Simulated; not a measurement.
# Calculated records

### CuOs3: relaxing a made-up structure

Symmetry: Pm-3m, No. 221, cubic system. The conventional cell has a = 3.777 Å, b = 3.777 Å, c = 3.777 Å, α = 90.00°, β = 90.00°, γ = 90.00°. Nearest to Os lie 8 Os at 2.67 Å and 4 Cu at 2.67 Å. Cu has 12 Os at 2.67 Å nearest. Farther neighbours are not listed.

```
method               : DFT, PBEsol, plane-wave PAW, files of the set soft_1, scalar-relativistic, ferromagnetic start, cell and ions relaxed at zero pressure; PAW set soft_1
program              : unnamed code
settings             : cutoff 420 eV, 8×8×8 k-mesh, Fermi-Dirac occupations, smearing width 0.05 eV, collinear spin, PAW set soft 1, starting moments 1 1 1 0.6 μB
cost                 : 1 run, 14 s in all on 4 threads of Arm Neoverse V2, shared host (the runs of this entry)
notes                : The program’s warnings: seeded moment not kept. Spin-orbit coupling is left out, which can matter for elements this heavy.
space group, relaxed : Pm-3m
conventional cell    : a = 3.777, b = 3.777, c = 3.777 Å; α = 90.0°, β = 90.0°, γ = 90.0°
volume per atom      : 13.47 Å³ (guess 11.33)
total moment         : 0.00 μB in the cell of 4 atoms
```

CuOs3 relaxes to Pm-3m with a = 3.777, b = 3.777 and c = 3.777 Å. The guessed volume was 16 % too small.

[Logs are printed without paths, hosts, clocks, repeated set-up lines and the standing remarks that a program may print on its own settings, such as how far it seeks lower states.]

[Hosts, paths, dates, database ids (printed as entryN), source tags and the programs' standing remarks are cut or masked in the printed files.]
